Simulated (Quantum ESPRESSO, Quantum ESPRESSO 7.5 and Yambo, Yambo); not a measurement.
# A GW chain in Yambo: SnSeS (1T monolayer (Janus))

Wanted: ground state, empty states, screening and self-energy for SnSeS (1T monolayer (Janus)).

Calculated with Quantum ESPRESSO 7.5 and Yambo 5.3.0; PBE and many-body steps on it, plane waves.

## Step 1: The starting structure

The cell holds 3 atoms: 1 Sn, 1 S and 1 Se. Its edges and angles: a = 3.789 Å, b = 3.789 Å, c = 15.000 Å, α = 90.0°, β = 90.0°, γ = 120.0°. Vacuum lies along c.

The structure was relaxed with PBE. The runs that relaxed it are not among those shown.

## Step 2: Ground state

This step: Quantum ESPRESSO 7.5; DFT, PBE, plane waves, norm-conserving pseudopotentials.

The ground-state density comes first.

pw.in reads:

```
&control
  calculation = 'scf'
  prefix = 'x'
  outdir = 'o'
  pseudo_dir = 'pseudo'
/
&system
  ibrav = 0
  nat = 3
  ntyp = 3
  ecutwfc = 78.0
  nbnd = 23
  force_symmorphic = .true.
/
&electrons
  conv_thr = 1e-10
  electron_maxstep = 80
  mixing_beta = 0.5
/
ATOMIC_SPECIES
  Sn 118.71 Sn.upf
  S 32.06 S.upf
  Se 78.971 Se.upf
CELL_PARAMETERS angstrom
  3.7894679122 -0.0000000001 0.0000000000
  -1.8947339561 3.2817754788 0.0000000000
  0.0000000000 0.0000000000 15.0000000000
ATOMIC_POSITIONS crystal
  Sn 0.0000000000 0.0000000000 0.5034423739
  S 0.3333333333 0.6666666667 0.6008067971
  Se 0.6666666667 0.3333333333 0.3957508290
K_POINTS automatic
  9 9 1 0 0 0
```

Command:

```bash
> OMP_NUM_THREADS=1 mpirun -n 4 pw.x -nk 4 -in pw.in > pw.out
```

The log of the run:

```text
Program PWSCF v.7.5 starts

     This program is part of the open-source Quantum ESPRESSO suite
     for quantum simulation of materials; please cite
         "P. Giannozzi et al., J. Phys.:Condens. Matter 21 395502 (2009);
         "P. Giannozzi et al., J. Phys.:Condens. Matter 29 465901 (2017);
         "P. Giannozzi et al., J. Chem. Phys. 152 154105 (2020);
     in publications or presentations arising from this work. More details at
     Message from routine setup:
     using ibrav=0 with symmetry is DISCOURAGED, use correct ibrav instead

     G-vector sticks info

     bravais-lattice index     =            0
     lattice parameter (alat)  =       7.1611  a.u.
     unit-cell volume          =    1258.8528 (a.u.)^3
     number of atoms/cell      =            3
     number of atomic types    =            3
     number of electrons       =        36.00
     number of Kohn-Sham states=           23
     kinetic-energy cutoff     =      78.0000  Ry
     charge density cutoff     =     312.0000  Ry
     scf convergence threshold =      1.0E-10
     mixing beta               =       0.5000
     number of iterations used =            8  plain     mixing
     Exchange-correlation= PBE
                           (   1   4   3   4   0   0   0)

     celldm(1)=   7.161057  celldm(2)=   0.000000  celldm(3)=   0.000000
     celldm(4)=   0.000000  celldm(5)=   0.000000  celldm(6)=   0.000000

     crystal axes: (cart. coord. in units of alat)
               a(1) = (   1.000000  -0.000000   0.000000 )
               a(2) = (  -0.500000   0.866025   0.000000 )
               a(3) = (   0.000000   0.000000   3.958339 )

     reciprocal axes: (cart. coord. in units 2 pi/alat)
               b(1) = (  1.000000  0.577350 -0.000000 )
               b(2) = (  0.000000  1.154701 -0.000000 )
               b(3) = ( -0.000000 -0.000000  0.252631 )
     Pseudo is Norm-conserving + core correction, Zval = 14.0
     Generated using ONCVPSP code by D. R. Hamann
     Using radial grid of 1628 points,  6 beta functions with:
     Pseudo is Norm-conserving + core correction, Zval =  6.0
     Generated using ONCVPSP code by D. R. Hamann
     Using radial grid of 1146 points,  6 beta functions with:
     Pseudo is Norm-conserving + core correction, Zval = 16.0
     Generated using ONCVPSP code by D. R. Hamann
     Using radial grid of 1214 points,  6 beta functions with:
     Sn               14.00   118.71000     Sn( 1.00)
     S                 6.00    32.06000     S ( 1.00)
     Se               16.00    78.97100     Se( 1.00)

      6 Sym. Ops. (no inversion) found

   Cartesian axes

     site n.     atom                  positions (alat units)
         1        Sn     tau(   1) = (   0.0000000   0.0000000   1.9927958  )
         2        S      tau(   2) = (  -0.0000000   0.5773503   2.3781972  )
         3        Se     tau(   3) = (   0.5000000   0.2886751   1.5665161  )

     number of k points=    12
                       cart. coord. in units 2pi/alat
        k(    1) = (   0.0000000   0.0000000   0.0000000), wk =   0.0246914
        k(    2) = (   0.0000000   0.1283001   0.0000000), wk =   0.1481481
        k(    3) = (   0.0000000   0.2566001   0.0000000), wk =   0.1481481
        k(    4) = (   0.0000000   0.3849002   0.0000000), wk =   0.1481481
        k(    5) = (   0.0000000   0.5132002   0.0000000), wk =   0.1481481
        k(    6) = (   0.1111111   0.1924501   0.0000000), wk =   0.1481481
        k(    7) = (   0.1111111   0.3207501   0.0000000), wk =   0.2962963
        k(    8) = (   0.1111111   0.4490502   0.0000000), wk =   0.2962963
        k(    9) = (   0.1111111   0.5773503   0.0000000), wk =   0.1481481
        k(   10) = (   0.2222222   0.3849002   0.0000000), wk =   0.1481481
        k(   11) = (   0.2222222   0.5132002   0.0000000), wk =   0.2962963
        k(   12) = (   0.3333333   0.5773503   0.0000000), wk =   0.0493827

     Dense  grid:   116949 G-vectors     FFT dimensions: (  45,  45, 160)

     Initial potential from superposition of free atoms

     starting charge      35.9984, renormalised to      36.0000
     Starting wfcs are   22 randomized atomic wfcs +    1 random wfcs

     per-process dynamical memory:    88.0 Mb

     Self-consistent Calculation

     iteration #  1     ecut=    78.00 Ry     beta= 0.50

     Threshold (ethr) on eigenvalues was too large:
     Diagonalizing with lowered threshold

     total energy              =    -422.20600425 Ry
     estimated scf accuracy    <       0.11145332 Ry

     iteration #  2     ecut=    78.00 Ry     beta= 0.50

     total energy              =    -422.22195607 Ry
     estimated scf accuracy    <       0.04693495 Ry

     iteration #  3     ecut=    78.00 Ry     beta= 0.50

     total energy              =    -422.22887416 Ry
     estimated scf accuracy    <       0.03267191 Ry

     iteration #  4     ecut=    78.00 Ry     beta= 0.50

     total energy              =    -422.23415306 Ry
     estimated scf accuracy    <       0.00552271 Ry

     iteration #  5     ecut=    78.00 Ry     beta= 0.50

     total energy              =    -422.23487464 Ry
     estimated scf accuracy    <       0.00022098 Ry

     iteration #  6     ecut=    78.00 Ry     beta= 0.50

     total energy              =    -422.23489153 Ry
     estimated scf accuracy    <       0.00001204 Ry

     iteration #  7     ecut=    78.00 Ry     beta= 0.50

     total energy              =    -422.23489404 Ry
     estimated scf accuracy    <       0.00000090 Ry

     iteration #  8     ecut=    78.00 Ry     beta= 0.50

     total energy              =    -422.23489419 Ry
     estimated scf accuracy    <       0.00000025 Ry

     iteration #  9     ecut=    78.00 Ry     beta= 0.50

     total energy              =    -422.23489424 Ry
     estimated scf accuracy    <          6.0E-09 Ry

     iteration # 10     ecut=    78.00 Ry     beta= 0.50

     total energy              =    -422.23489424 Ry
     estimated scf accuracy    <          5.6E-09 Ry

     iteration # 11     ecut=    78.00 Ry     beta= 0.50

     total energy              =    -422.23489424 Ry
     estimated scf accuracy    <          4.1E-10 Ry

     iteration # 12     ecut=    78.00 Ry     beta= 0.50

     End of self-consistent calculation

          k = 0.0000 0.0000 0.0000 ( 14497 PWs)   bands (ev):

   -47.4393 -47.4393 -47.4036 -47.4036 -47.3914 -21.9613 -21.9613 -21.9311
   -21.9150 -21.9150 -14.2711 -12.8069  -6.1854  -1.8817  -1.7170  -1.7170
    -0.8328  -0.8328   0.8031   2.4430   3.9568   3.9568   4.9147

          k = 0.0000 0.1283 0.0000 ( 14609 PWs)   bands (ev):

   -47.4393 -47.4393 -47.4037 -47.4036 -47.3915 -21.9660 -21.9560 -21.9275
   -21.9186 -21.9150 -14.1506 -12.7245  -6.2294  -2.4893  -1.9701  -1.8304
    -1.5074  -0.8486   1.2891   3.0404   3.8337   4.2279   5.1948

          k = 0.0000 0.2566 0.0000 ( 14599 PWs)   bands (ev):

   -47.4393 -47.4391 -47.4037 -47.4037 -47.3914 -21.9801 -21.9446 -21.9282
   -21.9156 -21.9131 -13.8046 -12.5138  -6.4866  -3.7061  -2.5028  -2.4703
    -1.6802  -0.9582   1.2636   3.3426   4.6874   4.7582   5.5031

          k = 0.0000 0.3849 0.0000 ( 14642 PWs)   bands (ev):

     [... further k-points ...]

     highest occupied, lowest unoccupied level (ev):    -0.8328    0.1819

!    total energy              =    -422.23489424 Ry
     estimated scf accuracy    <          1.6E-11 Ry

     The total energy is the sum of the following terms:
     one-electron contribution =   -1074.18954492 Ry
     hartree contribution      =     540.83521426 Ry
     xc contribution           =     -98.87587747 Ry
     ewald contribution        =     209.99531389 Ry

     convergence has been achieved in  12 iterations

     XML data file, charge density, pseudopotentials, collected wavefunctions

=------------------------------------------------------------------------------=
   JOB DONE.
=------------------------------------------------------------------------------=
```

Elapsed: 27 s, on 4 MPI ranks of Arm Neoverse V1, shared host; peak memory 0.61 GiB; 1.8 min of CPU time.

This step gave:

| Quantity | Value |
| --- | --- |
| total energy | -5744.7984 eV |
| gap | 1.015 eV |
| k of the valence top | 0, 0, 0 |
| k of the conduction bottom | 0, 0.4444, 0 |
| least direct gap | 1.399 eV |

The gap is indirect, with the least direct gap 0.38 eV higher.

## Step 3: Bands along the symmetry lines

Levels along a band path, at the cheap level, show where the edges lie and whether the meshes to come will hold them.

pw.in reads:

```
&control
  calculation = 'bands'
  prefix = 'x'
  outdir = 'o'
  pseudo_dir = 'pseudo'
/
&system
  ibrav = 0
  nat = 3
  ntyp = 3
  ecutwfc = 78.0
  nbnd = 24
  force_symmorphic = .true.
/
&electrons
  conv_thr = 1e-9
  electron_maxstep = 80
  diago_full_acc = .true.
  diago_thr_init = 5e-6
/
ATOMIC_SPECIES
  Sn 118.71 Sn.upf
  S 32.06 S.upf
  Se 78.971 Se.upf
CELL_PARAMETERS angstrom
  3.7894679122 -0.0000000001 0.0000000000
  -1.8947339561 3.2817754788 0.0000000000
  0.0000000000 0.0000000000 15.0000000000
ATOMIC_POSITIONS crystal
  Sn 0.0000000000 0.0000000000 0.5034423739
  S 0.3333333333 0.6666666667 0.6008067971
  Se 0.6666666667 0.3333333333 0.3957508290
K_POINTS crystal
  25
  0.00000000 0.00000000 0.00000000 1
  0.06250000 0.00000000 0.00000000 1
  0.12500000 0.00000000 0.00000000 1
  0.18750000 0.00000000 0.00000000 1
  0.25000000 0.00000000 0.00000000 1
  0.31250000 0.00000000 0.00000000 1
  0.37500000 0.00000000 0.00000000 1
  0.43750000 0.00000000 0.00000000 1
  0.50000000 0.00000000 0.00000000 1
  0.47916667 0.04166667 0.00000000 1
  0.45833333 0.08333333 0.00000000 1
  0.43750000 0.12500000 0.00000000 1
  0.41666666 0.16666666 0.00000000 1
  0.39583333 0.20833333 0.00000000 1
  0.37500000 0.25000000 0.00000000 1
  0.35416666 0.29166666 0.00000000 1
  0.33333333 0.33333333 0.00000000 1
  0.29166666 0.29166666 0.00000000 1
  0.25000000 0.25000000 0.00000000 1
  0.20833333 0.20833333 0.00000000 1
  0.16666666 0.16666666 0.00000000 1
  0.12500000 0.12500000 0.00000000 1
  0.08333333 0.08333333 0.00000000 1
  0.04166667 0.04166667 0.00000000 1
  0.00000000 0.00000000 0.00000000 1
```

The log of the run:

```text
[banner, memory and clock lines left out]
Program PWSCF v.7.5 starts

     Atomic positions and unit cell read from directory:
     o/x.save/

     Message from routine setup:
     using ibrav=0 with symmetry is DISCOURAGED, use correct ibrav instead

     G-vector sticks info

     bravais-lattice index     =            0
     lattice parameter (alat)  =       7.1611  a.u.
     unit-cell volume          =    1258.8528 (a.u.)^3
     number of atoms/cell      =            3
     number of atomic types    =            3
     number of electrons       =        36.00
     number of Kohn-Sham states=           24
     kinetic-energy cutoff     =      78.0000  Ry
     charge density cutoff     =     312.0000  Ry
     Exchange-correlation= PBE
                           (   1   4   3   4   0   0   0)

     celldm(1)=   7.161057  celldm(2)=   0.000000  celldm(3)=   0.000000
     celldm(4)=   0.000000  celldm(5)=   0.000000  celldm(6)=   0.000000

     crystal axes: (cart. coord. in units of alat)
               a(1) = (   1.000000  -0.000000   0.000000 )
               a(2) = (  -0.500000   0.866025   0.000000 )
               a(3) = (   0.000000   0.000000   3.958339 )

     reciprocal axes: (cart. coord. in units 2 pi/alat)
               b(1) = (  1.000000  0.577350 -0.000000 )
               b(2) = (  0.000000  1.154701 -0.000000 )
               b(3) = ( -0.000000 -0.000000  0.252631 )
     Pseudo is Norm-conserving + core correction, Zval = 14.0
     Generated using ONCVPSP code by D. R. Hamann
     Using radial grid of 1628 points,  6 beta functions with:
     Pseudo is Norm-conserving + core correction, Zval =  6.0
     Generated using ONCVPSP code by D. R. Hamann
     Using radial grid of 1146 points,  6 beta functions with:
     Pseudo is Norm-conserving + core correction, Zval = 16.0
     Generated using ONCVPSP code by D. R. Hamann
     Using radial grid of 1214 points,  6 beta functions with:
     Sn               14.00   118.71000     Sn( 1.00)
     S                 6.00    32.06000     S ( 1.00)
     Se               16.00    78.97100     Se( 1.00)

      6 Sym. Ops. (no inversion) found

   Cartesian axes

     site n.     atom                  positions (alat units)
         1        Sn     tau(   1) = (   0.0000000   0.0000000   1.9927958  )
         2        S      tau(   2) = (  -0.0000000   0.5773503   2.3781972  )
         3        Se     tau(   3) = (   0.5000000   0.2886751   1.5665161  )

     number of k points=    25
                       cart. coord. in units 2pi/alat
        k(    1) = (   0.0000000   0.0000000   0.0000000), wk =   0.0800000
        k(    2) = (   0.0625000   0.0360844   0.0000000), wk =   0.0800000
        k(    3) = (   0.1250000   0.0721688   0.0000000), wk =   0.0800000
[...]
[... 13 further rows ...]
        k(   24) = (   0.0416667   0.0721688   0.0000000), wk =   0.0800000
        k(   25) = (   0.0000000   0.0000000   0.0000000), wk =   0.0800000

     Dense  grid:   116949 G-vectors     FFT dimensions: (  45,  45, 160)

     The potential is recalculated from file :
     o/x.save/charge-density

     Starting wfcs are   22 randomized atomic wfcs +    2 random wfcs

     Band Structure Calculation

     End of band structure calculation

          k = 0.0000 0.0000 0.0000 ( 14497 PWs)   bands (ev):

   -47.4393 -47.4393 -47.4036 -47.4036 -47.3915 -21.9614 -21.9614 -21.9312
   -21.9150 -21.9150 -14.2711 -12.8069  -6.1854  -1.8817  -1.7170  -1.7170
    -0.8328  -0.8328   0.8030   2.4429   3.9568   3.9568   4.9147   5.3117

          k = 0.0625 0.0361 0.0000 ( 14597 PWs)   bands (ev):

[...]
k = 0.1250 0.0722 0.0000 ( 14619 PWs)   bands (ev):

[...]
k = 0.0417 0.0722 0.0000 ( 14596 PWs)   bands (ev):

[...]
k = 0.0000 0.0000 0.0000 ( 14497 PWs)   bands (ev):

[...]
-21.9150 -21.9150 -14.2711 -12.8069  -6.1854  -1.8817  -1.7170  -1.7170
    -0.8328  -0.8328   0.8030   2.4429   3.9568   3.9568   4.9147   5.3117

     XML data file, pseudopotentials, collected wavefunctions
```

The job ended after 16 s (4 MPI ranks; peak memory 0.47 GiB; 65 s of CPU time).

This step gave:

```
gap                        : 0.9559 eV
k of the valence top       : 0, 0, 0
k of the conduction bottom : 0.5, 0, 0
least direct gap           : 1.354 eV
```

The gap is 0.956 eV, −0.059 eV from the run before at this level.

The electronic bands at the labelled points (eV, zero at the top of the highest filled band):

| point | band 15 | band 16 | band 17 | band 18 | band 19 | band 20 | band 21 | band 22 |
| --- | --- | --- | --- | --- | --- | --- | --- | --- |
| Γ | -0.88 | -0.88 | 0.00 | 0.00 | 1.64 | 3.28 | 4.79 | 4.79 |
| halfway | -1.86 | -1.76 | -0.81 | -0.16 | 1.95 | 4.25 | 5.65 | 5.70 |
| M | -2.37 | -2.22 | -0.71 | -0.40 | 0.96 | 4.26 | 5.71 | 5.92 |
| halfway | -3.14 | -2.49 | -0.89 | -0.67 | 1.69 | 5.26 | 5.53 | 5.97 |
| K | -3.52 | -3.23 | -0.91 | -0.77 | 2.00 | 5.47 | 5.58 | 6.70 |
| halfway | -2.80 | -1.50 | -0.95 | -0.49 | 2.24 | 4.91 | 5.21 | 5.80 |
| Γ | -0.88 | -0.88 | 0.00 | 0.00 | 1.64 | 3.28 | 4.79 | 4.79 |

(Part 1 of 3 ends here.)

[Paths, hosts, dates, memory and timing lines, banners, echoed tables and standing remarks are left out of the program output.]

[Logs are printed without paths, hosts, clocks, repeated set-up lines and the standing remarks that a program may print on its own settings, such as how far it seeks lower states.]

[Runs of the session that timed out or met a known fault of the program may be left out.]

[Hosts, paths, dates, database ids (printed as entryN), source tags and the programs' standing remarks are cut or masked in the printed files.]
